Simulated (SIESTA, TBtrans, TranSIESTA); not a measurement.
# 3 layers of MgO(001) between Pt(100) leads (relaxed at zero bias, lead layers held): electron transport, part 3 of 4

A study of how the conductance of 3 layers of MgO(001) between Pt(100) leads (relaxed at zero bias, lead layers held) changes with the level of theory. The current runs along the third cell vector; the first and last atoms are layers of the leads.

SIESTA 5.4.2, TranSIESTA 5.4.2 and TBtrans 5.4.2; PBE, numerical atomic orbitals (DZP), PseudoDojo norm-conserving files converted to PSML; other levels are named step by step (the session's first sound run).

So far. Step 3 (One principal layer of the lead): SIESTA lists orbital radii in bohr. The longest on the lead's atoms, 6.39 bohr, is 3.38 Å, so two such orbitals overlap up to 6.77 Å; the nearest atoms of layers two apart are 10.12 Å apart. The projectors of the pseudopotentials let the Hamiltonian reach a little farther than the overlap. Step 4 (Self-consistent junction, 0 V): The open region is not held to a fixed charge; it ends 0.021 electron over neutrality, which is small.

### Step 5. Transmission at zero bias

This step: PBE, numerical atomic orbitals (DZP), PseudoDojo norm-conserving files converted to PSML; open system by non-equilibrium Green functions (TBtrans 5.4.2).

With the Hamiltonian fixed, the transmission follows on an energy grid along the real axis; no further self-consistency is needed.

TBT.fdf reads:

```
TS.Voltage 0 eV
%block TBT.k
  18 0 0 0.0
  0 18 0 0.0
  0 0 1 0.0
%endblock TBT.k
%block TBT.Contour.line
  from -0.62 eV to 0.62 eV
  delta 0.04 eV
  method mid-rule
%endblock TBT.Contour.line
TBT.T.Bulk true
TBT.DOS.Gf true
TBT.T.Eig 0
TBT.Elecs.Eta 0.0001 eV
%include DEV.fdf
```

Run with:

```sh
OMP_NUM_THREADS=1 mpirun -n 4 tbtrans TBT.fdf > dzp.tbt0.out
```

The program printed:

```text
[set-up: chosen lines alone; mixer, timer, moment and ruler lines and repeats of a warning are left out throughout]
                           *  WELCOME TO TBtrans  *
reinit: Reading from file TBT.fdf
reinit: System Label: DEV
tbt: Number of transport k-points = 164
tbt: Electronic temperature (reference)             =  300.0000 K
tbt: No applied bias
tbt:           >> Electrodes <<
tbt: >> Left
tbt:   Chemical shift                               =    0.000000 eV
tbt:   Electronic temperature                       =  300.000000 K
tbt:   Electrode self-energy imaginary Eta          =  0.1000E-03 eV
tbt: >> Right
tbt:   Chemical shift                               =    0.000000 eV
tbt:   Electronic temperature                       =  300.000000 K
tbt:   Electrode self-energy imaginary Eta          =  0.1000E-03 eV
ts:              >> TBtrans contour <<
 Left principal cell is perfect!
 Right principal cell is perfect!
Region (11): [A]-device
  [ 5 -- 15 ]
  [ 1 -- 4 ]
  [ 16 -- 19 ]
  [ 12 -- 15 ]
Region (3): [TRI] device region
tbt: [memory] sum of electrode and sparse: 6.652 MB
tbt: Estimated file size of DEV.TBT.nc: 6.139 MB
[...]
Currents (ensure entire Fermi function window):
Left -> Right, V [V] / I [A]:  0.00000     V /  0.00000     A
Left -> Right, V [V] / P [W]:  0.00000     V /  0.00000     W
```

The job ended after 79 s (4 MPI ranks of Arm Neoverse V1, shared host; peak memory 0.18 GiB).

This step gave:

- transmission at the Fermi level: 0.007671
- open channels of the lead: 2.132
- conductance: 0.009738 G₀
- conductance per area: 9.57e12 S/m²

One spin. Transmission against energy, zero at the Fermi level:

energy (eV), transmission and a bar from the least value:
```
   -0.600     0.0036 
   -0.560     0.0037 
   -0.520     0.0036 
   -0.480     0.0045 ##
   -0.440     0.0051 ###
   -0.400     0.0044 ##
   -0.360     0.0045 ##
   -0.320     0.0049 ###
   -0.280     0.0054 ####
   -0.240     0.0075 ########
   -0.200     0.0067 #######
   -0.160     0.0065 ######
   -0.120     0.0060 #####
   -0.080     0.0081 ##########
   -0.040     0.0080 #########
    0.000     0.0077 #########
    0.040     0.0178 ##############################
    0.080     0.0079 #########
    0.120     0.0076 #########
    0.160     0.0083 ##########
    0.200     0.0085 ##########
    0.240     0.0090 ############
    0.280     0.0094 ############
    0.320     0.0101 ##############
    0.360     0.0105 ###############
    0.400     0.0109 ################
    0.440     0.0114 #################
    0.480     0.0119 ##################
    0.520     0.0123 ##################
    0.560     0.0128 ###################
    0.600     0.0132 ####################
```

At the mean Fermi level; k in fractions of b1, b2. Transmission by k, the first 40 of 164 rows:

| k1 | k2 | weight | t |
| --- | --- | --- | --- |
| -0.4444 | 0 | 0.006173 | 0.01787 |
| -0.3889 | 0 | 0.006173 | 0.00823 |
| -0.3333 | 0 | 0.006173 | 0.003113 |
| -0.2778 | 0 | 0.006173 | 2.67e-5 |
| -0.2222 | 0 | 0.006173 | 0.00453 |
| -0.1667 | 0 | 0.006173 | 0.024 |
| -0.1111 | 0 | 0.006173 | 0.0565 |
| -0.05556 | 0 | 0.006173 | 0.04123 |
| 0 | 0 | 0.003086 | 0.1438 |
| 0.5 | 0 | 0.003086 | 7.10e-8 |
| -0.4444 | 0.05556 | 0.006173 | 3.23e-4 |
| -0.3889 | 0.05556 | 0.006173 | 0.007997 |
| -0.3333 | 0.05556 | 0.006173 | 0.01189 |
| -0.2778 | 0.05556 | 0.006173 | 2.05e-4 |
| -0.2222 | 0.05556 | 0.006173 | 0.00356 |
| -0.1667 | 0.05556 | 0.006173 | 0.01823 |
| -0.1111 | 0.05556 | 0.006173 | 0.04604 |
| -0.05556 | 0.05556 | 0.006173 | 0.06133 |
| 0 | 0.05556 | 0.006173 | 0.04123 |
| 0.05556 | 0.05556 | 0.006173 | 0.06133 |
| 0.1111 | 0.05556 | 0.006173 | 0.04604 |
| 0.1667 | 0.05556 | 0.006173 | 0.01823 |
| 0.2222 | 0.05556 | 0.006173 | 0.00356 |
| 0.2778 | 0.05556 | 0.006173 | 2.05e-4 |
| 0.3333 | 0.05556 | 0.006173 | 0.01189 |
| 0.3889 | 0.05556 | 0.006173 | 0.007997 |
| 0.4444 | 0.05556 | 0.006173 | 3.23e-4 |
| 0.5 | 0.05556 | 0.006173 | 0.005649 |
| -0.4444 | 0.1111 | 0.006173 | 0.02522 |
| -0.3889 | 0.1111 | 0.006173 | 0.00349 |
| -0.3333 | 0.1111 | 0.006173 | 0.002 |
| -0.2778 | 0.1111 | 0.006173 | 2.70e-4 |
| -0.2222 | 0.1111 | 0.006173 | 0.00205 |
| -0.1667 | 0.1111 | 0.006173 | 0.01063 |
| -0.1111 | 0.1111 | 0.006173 | 0.0285 |
| -0.05556 | 0.1111 | 0.006173 | 0.04604 |
| 0 | 0.1111 | 0.006173 | 0.0565 |
| 0.05556 | 0.1111 | 0.006173 | 0.04604 |
| 0.1111 | 0.1111 | 0.006173 | 0.0285 |
| 0.1667 | 0.1111 | 0.006173 | 0.01063 |

Mulliken DOS an atom, one spin over height of the atomic layer and energy from the Fermi level.

Ten even steps from '_' (0.01 states/eV) to '@' (1.40 states/eV), each cell a mean:
```
________________
________________
....____________
....______......
::::______....::
::::______..::::
++::______::::--
++::______::--==
++--______--==++
**--______--++**
@@++______==##@@
%%==______==##@@
%%==______==**%%
##==______++####
**==______++****
**==______++**++
++==______++++==
**==______++++==
**==______++**++
++==______++++==
====______++==--
====______====::
```
Columns: height of the atomic layer (Å) from 8.83 to 23.4 (not evenly spaced); rows upwards: energy from the Fermi level (eV) from -0.6 to 0.6.

One spin. Open channels of the lead against energy, zero at the Fermi level:

```
energy (eV)  open channels of the lead
     -0.600                       2.01
     -0.560                       2.15
     -0.520                       2.15
     -0.480                       2.27
     -0.440                       2.34
     -0.400                       2.28
     -0.360                       2.18
     -0.320                       2.13
     -0.280                       2.31
     -0.240                       2.43
     -0.200                       2.47
     -0.160                       2.60
     -0.120                       2.33
     -0.080                       2.31
     -0.040                       2.33
      0.000                       2.13
      0.040                       1.95
      0.080                       1.90
      0.120                       1.66
      0.160                       1.48
      0.200                       1.35
      0.240                       1.22
      0.280                       1.09
      0.320                       1.08
      0.360                       1.10
      0.400                      0.904
      0.440                      0.891
      0.480                      0.781
      0.520                      0.781
      0.560                      0.781
      0.600                      0.781
```

One spin; device region. Table of density of states, device by energy, zero at the Fermi level; read off at these points:

```csv
energy (eV),"density of states, device (states/eV)"
-0.600,3.03
-0.560,3.06
-0.480,3.63
-0.440,4.16
-0.400,4.29
-0.360,3.88
-0.320,3.64
-0.240,4.24
-0.200,4.25
-0.160,4.59
-0.080,4.74
-0.040,4.80
0.000,5.46
0.040,5.38
0.080,4.03
0.160,3.14
0.200,2.63
0.240,2.97
0.320,1.90
0.360,1.85
0.440,1.19
0.480,0.736
0.560,0.718
0.600,0.694
```

The conductance is 0.00974 G0. That is a thermal mean; T at the Fermi level itself gives 0.00767 G0, and T(E) is not smooth near it. By hand: With G0 = 2e²/h = 77.48 µS, G = 0.00974 × 77.48 µS = 0.755 µS, a resistance of 1.33 MΩ a cell. Per area that is a resistance of 0.104 Ω µm². The largest transmission lies at normal incidence, 0.14.

### Step 6. Self-consistent junction, 0 V, case periodic cell

This step: PBE, numerical atomic orbitals (DZP), PseudoDojo norm-conserving files converted to PSML; periodic run of the junction (SIESTA 5.4.2).

Changed here: periodic cell. A periodic run needs no contour and no self-energies in its cycle; at zero bias it agrees with the open one where the leads screen well.

DEV.fdf reads:

```
SystemLabel DEV
NumberOfAtoms 19
NumberOfSpecies 3
%block ChemicalSpeciesLabel
  1 78 Pt
  2 8 O
  3 12 Mg
%endblock ChemicalSpeciesLabel
LatticeConstant 1.0 Ang
%block LatticeVectors
  2.807214 0.000000 0.000000
  0.000000 2.807214 0.000000
  0.000000 0.000000 32.280000
%endblock LatticeVectors
AtomicCoordinatesFormat Ang
%block AtomicCoordinatesAndAtomicSpecies
  0.000000 0.000000 0.992500 1
  1.403607 1.403607 2.977500 1
  0.000000 0.000000 4.962500 1
  1.403607 1.403607 6.947500 1
  -0.000000 0.000000 8.833624 1
  1.403607 1.403607 10.769524 1
  1.403607 1.403607 13.075575 2
  0.000000 -0.000000 12.960266 3
  0.000000 -0.000000 15.143878 2
  1.403607 1.403607 15.143685 3
  1.403607 1.403607 17.220815 2
  -0.000000 0.000000 17.347561 3
  1.403607 1.403607 19.546314 1
  0.000000 0.000000 21.504408 1
  1.403607 1.403607 23.413937 1
  0.000000 0.000000 25.332500 1
  1.403607 1.403607 27.317500 1
  0.000000 0.000000 29.302500 1
  1.403607 1.403607 31.287500 1
%endblock AtomicCoordinatesAndAtomicSpecies
XC.Functional GGA
XC.Authors PBE
PAO.BasisSize DZP
PAO.EnergyShift 0.01 Ry
PAO.SplitNorm 0.15
Mesh.Cutoff 300 Ry
ElectronicTemperature 300 K
Spin non-polarized
MaxSCFIterations 200
SCF.MustConverge true
SCF.DM.Tolerance 0.0001
SCF.H.Tolerance 0.001 eV
SCF.Mixer.Method Pulay
SCF.Mixer.Weight 0.05
SCF.Mixer.History 10
WriteMullikenPop 1
%block kgrid.MonkhorstPack
  10 0 0 0.0
  0 10 0 0.0
  0 0 2 0.0
%endblock kgrid.MonkhorstPack
%block TS.Elecs
  Left
  Right
%endblock TS.Elecs
%block TS.Elec.Left
  HS ELEC.TSHS
  DM-init bulk
  chemical-potential Left
  semi-inf-direction -A3
  electrode-position 1
  bulk true
  Eta 0.0001 eV
  Out-of-core true
  tbt.Out-of-core false
%endblock TS.Elec.Left
%block TS.Elec.Right
  HS ELEC.TSHS
  DM-init bulk
  chemical-potential Right
  semi-inf-direction +A3
  electrode-position end -1
  bulk true
  Eta 0.0001 eV
  Out-of-core true
  tbt.Out-of-core false
%endblock TS.Elec.Right
%block TS.ChemPots
  Left
  Right
%endblock TS.ChemPots
%block TS.ChemPot.Left
  mu V/2
  contour.eq
    begin
      C-Left
      T-Left
    end
%endblock TS.ChemPot.Left
%block TS.Contour.C-Left
  part circle
  from -120.0 eV + V/2 to -10 kT + V/2
  points 40
  method g-legendre
%endblock TS.Contour.C-Left
%block TS.Contour.T-Left
  part tail
  from prev to inf
  points 10
  method g-fermi
%endblock TS.Contour.T-Left
%block TS.ChemPot.Right
  mu -V/2
  contour.eq
    begin
      C-Right
      T-Right
    end
%endblock TS.ChemPot.Right
%block TS.Contour.C-Right
  part circle
  from -120.0 eV - V/2 to -10 kT - V/2
  points 40
  method g-legendre
%endblock TS.Contour.C-Right
%block TS.Contour.T-Right
  part tail
  from prev to inf
  points 10
  method g-fermi
%endblock TS.Contour.T-Right
TS.Elecs.Neglect.Principal true
TS.Contours.Eq.Pole 2.5 eV
%block TS.Contours.nEq
  neq
%endblock TS.Contours.nEq
%block TS.Contour.nEq.neq
  part line
  from -|V|/2 - 5 kT to |V|/2 + 5 kT
  delta 0.02 eV
  method mid-rule
%endblock TS.Contour.nEq.neq
Diag.ParallelOverK true
SaveElectrostaticPotential true
DM.UseSaveDM true
SolutionMethod diagon
TS.HS.Save true
```

Run with:

```sh
OMP_NUM_THREADS=1 mpirun -n 4 siesta DEV.fdf > periodic.scf0.out
```

The program printed:

```text
[...]
initatomlists: Number of atoms, orbitals, and projectors:     19   313   479
siesta: k-grid: Number of k-points = 116
Attempting to read DM from file... Failed...
InitMesh: MESH = 30 x 30 x 360 = 324000
[...]
iscf     Eharris(eV)        E_KS(eV)     FreeEng(eV)     dDmax    Ef(eV) dHmax(eV)
[...]
scf:   37   -52384.146311   -52384.146312   -52384.199770  0.000036 -2.610877  0.003191
   scf:   38   -52384.146310   -52384.146311   -52384.199770  0.000035 -2.611042  0.001326
   scf:   39   -52384.146309   -52384.146310   -52384.199770  0.000054 -2.611181  0.001092
   scf:   40   -52384.146309   -52384.146310   -52384.199770  0.000031 -2.611224  0.000521
[...]
SCF Convergence by DM+H criterion
max |DM_out - DM_in|         :     0.0000308688
max |H_out - H_in|      (eV) :     0.0005207792
SCF cycle converged after 40 iterations
siesta:         Total =  -52384.146310
siesta:         Fermi =      -2.611224
Job completed
```

Wall time 3.2 min (4 MPI ranks); peak memory 0.98 GiB.

Counted from each run's Fermi level, the end layer's on-site energies lie 0.080 eV from those of the bulk electrode, a step that scatters a little.

### Step 7. T(E) at 0 V, case periodic cell

This step: PBE, numerical atomic orbitals (DZP), PseudoDojo norm-conserving files converted to PSML; Hamiltonian of the periodic cell between leads' self-energies (TBtrans 5.4.2).

TBT.fdf, as its differences from that of step 5:

```diff
@@ -1,2 +1,3 @@
 TS.Voltage 0 eV
+TBT.HS DEV.TSHS
 %block TBT.k
```

Run with:

```sh
OMP_NUM_THREADS=1 mpirun -n 4 tbtrans TBT.fdf > periodic.tbt0.out
```

The program printed:

```text
[set-up: chosen lines alone; mixer, timer, moment and ruler lines and repeats of a warning are left out throughout]
                           *  WELCOME TO TBtrans  *
reinit: Reading from file TBT.fdf
reinit: System Label: DEV
tbt: Number of transport k-points = 164
tbt: Electronic temperature (reference)             =  300.0000 K
tbt: No applied bias
tbt:           >> Electrodes <<
tbt: >> Left
tbt:   Chemical shift                               =    0.000000 eV
tbt:   Electronic temperature                       =  300.000000 K
[...]
tbt:   Chemical shift                               =    0.000000 eV
tbt:   Electronic temperature                       =  300.000000 K
tbt:   Electrode self-energy imaginary Eta          =  0.1000E-03 eV
ts:              >> TBtrans contour <<
 Left principal cell is perfect!
 Right principal cell is perfect!
Region (11): [A]-device
  [ 5 -- 15 ]
  [ 1 -- 4 ]
  [ 16 -- 19 ]
  [ 12 -- 15 ]
Region (3): [TRI] device region
tbt: [memory] sum of electrode and sparse: 6.652 MB
tbt: Estimated file size of DEV.TBT.nc: 6.139 MB
[...]
Currents (ensure entire Fermi function window):
Left -> Right, V [V] / I [A]:  0.00000     V /  0.00000     A
Left -> Right, V [V] / P [W]:  0.00000     V /  0.00000     W
```

It took 77 s on 4 MPI ranks; peak memory 0.19 GiB.

One spin. Table of transmission by energy, zero at the Fermi level:

```
energy (eV)  transmission
     -0.600       0.00356
     -0.560       0.00368
     -0.520       0.00367
     -0.480       0.00459
     -0.440       0.00527
     -0.400       0.00454
     -0.360       0.00542
     -0.320       0.00477
     -0.280       0.00555
     -0.240       0.00729
     -0.200       0.00651
     -0.160       0.00641
     -0.120       0.00593
     -0.080       0.00794
     -0.040       0.00816
      0.000       0.00741
      0.040       0.00881
      0.080       0.00863
      0.120       0.00748
      0.160       0.00829
      0.200       0.00824
      0.240       0.00866
      0.280       0.00908
      0.320       0.00981
      0.360        0.0100
      0.400        0.0105
      0.440        0.0108
      0.480        0.0112
      0.520        0.0115
      0.560        0.0119
      0.600        0.0123
```

The conductance is 0.00799 G0, 18 % under that of the case PBE, DZP. Per area that is a resistance of 0.127 Ω µm².

### Step 8. The junction at zero bias, case basis SZP, periodic cell

This step: PBE, numerical atomic orbitals (SZP), PseudoDojo norm-conserving files converted to PSML; periodic run of the junction (SIESTA 5.4.2).

Changed here: basis SZP, periodic cell. A smaller basis is cheaper as a rule and a larger one more complete; the conductance shows what that is worth. The electrode was run again at this level first.

DEV.fdf, as its differences from that of step 6:

```diff
@@ -38,3 +38,3 @@
 XC.Authors PBE
-PAO.BasisSize DZP
+PAO.BasisSize SZP
 PAO.EnergyShift 0.01 Ry
```

Run with:

```sh
OMP_NUM_THREADS=1 mpirun -n 4 siesta DEV.fdf > szp.scf0.out
```

The program printed:

```text
[...]
initatomlists: Number of atoms, orbitals, and projectors:     19   220   479
siesta: k-grid: Number of k-points = 116
Attempting to read DM from file... Failed...
InitMesh: MESH = 30 x 30 x 360 = 324000
[...]
iscf     Eharris(eV)        E_KS(eV)     FreeEng(eV)     dDmax    Ef(eV) dHmax(eV)
[...]
scf:   38   -52379.869779   -52379.869779   -52379.923064  0.000009 -2.537826  0.001758
   scf:   39   -52379.869780   -52379.869779   -52379.923064  0.000062 -2.537783  0.002107
   scf:   40   -52379.869779   -52379.869779   -52379.923064  0.000014 -2.537771  0.001359
   scf:   41   -52379.869778   -52379.869779   -52379.923064  0.000024 -2.537853  0.000895
[...]
SCF Convergence by DM+H criterion
max |DM_out - DM_in|         :     0.0000236939
max |H_out - H_in|      (eV) :     0.0008949066
SCF cycle converged after 41 iterations
siesta:         Total =  -52379.869779
siesta:         Fermi =      -2.537853
Job completed
```

The job ended after 93 s (4 MPI ranks; peak memory 0.87 GiB).

Counted from each run's Fermi level, the end layer's on-site energies lie 0.093 eV from those of the bulk electrode, a step that scatters a little. The largest force on an atom between the electrode layers is 0.59 eV/Å.

### Step 9. T(E) at 0 V, case basis SZP, periodic cell

This step: PBE, numerical atomic orbitals (SZP), PseudoDojo norm-conserving files converted to PSML; Hamiltonian of the periodic cell between leads' self-energies (TBtrans 5.4.2).

TBT.fdf is that of step 7.

Run with:

```sh
OMP_NUM_THREADS=1 mpirun -n 4 tbtrans TBT.fdf > szp.tbt0.out
```

The program printed:

```text
[set-up: chosen lines alone; mixer, timer, moment and ruler lines and repeats of a warning are left out throughout]
                           *  WELCOME TO TBtrans  *
reinit: Reading from file TBT.fdf
reinit: System Label: DEV
tbt: Number of transport k-points = 164
tbt: Electronic temperature (reference)             =  300.0000 K
tbt: No applied bias
tbt:           >> Electrodes <<
tbt: >> Left
tbt:   Chemical shift                               =    0.000000 eV
tbt:   Electronic temperature                       =  300.000000 K
[...]
tbt:   Chemical shift                               =    0.000000 eV
tbt:   Electronic temperature                       =  300.000000 K
tbt:   Electrode self-energy imaginary Eta          =  0.1000E-03 eV
ts:              >> TBtrans contour <<
 Left principal cell is perfect!
 Right principal cell is perfect!
Region (11): [A]-device
  [ 5 -- 15 ]
  [ 1 -- 4 ]
  [ 16 -- 19 ]
  [ 12 -- 15 ]
Region (3): [TRI] device region
tbt: [memory] sum of electrode and sparse: 4.023 MB
tbt: Estimated file size of DEV.TBT.nc: 4.334 MB
[...]
Currents (ensure entire Fermi function window):
Left -> Right, V [V] / I [A]:  0.00000     V /  0.00000     A
Left -> Right, V [V] / P [W]:  0.00000     V /  0.00000     W
```

Wall time 29 s (4 MPI ranks); peak memory 0.2 GiB.

One spin. The transmission by energy, zero at the Fermi level:

```
energy (eV)  transmission
     -0.600       0.00404
     -0.560       0.00443
     -0.480       0.00557
     -0.440       0.00639
     -0.360       0.00667
     -0.320       0.00627
     -0.240       0.00987
     -0.200       0.00885
     -0.160       0.00841
     -0.080        0.0111
     -0.040        0.0106
      0.000       0.00881
      0.040        0.0107
      0.080        0.0117
      0.120        0.0132
      0.160       0.00921
      0.200       0.00801
      0.240       0.00839
      0.320       0.00902
      0.360        0.0100
      0.440        0.0105
      0.480        0.0109
      0.560        0.0119
      0.600        0.0123
```

The conductance is 0.0101 G0, 3.2 % over that of the case PBE, DZP. That is a thermal mean; T at the Fermi level itself gives 0.00881 G0, and T(E) is not smooth near it. Per area that is a resistance of 0.101 Ω µm².

(Continued in part 4 of 4.)

[Logs are printed without paths, hosts, clocks, repeated set-up lines and the standing remarks that a program may print on its own settings, such as how far it seeks lower states.]

[Hosts, paths, dates, database ids (printed as entryN), source tags and the programs' standing remarks are cut or masked in the printed files.]

[The hand estimate by Mott's formula is printed only where it lies within 25 % of the full integral.]
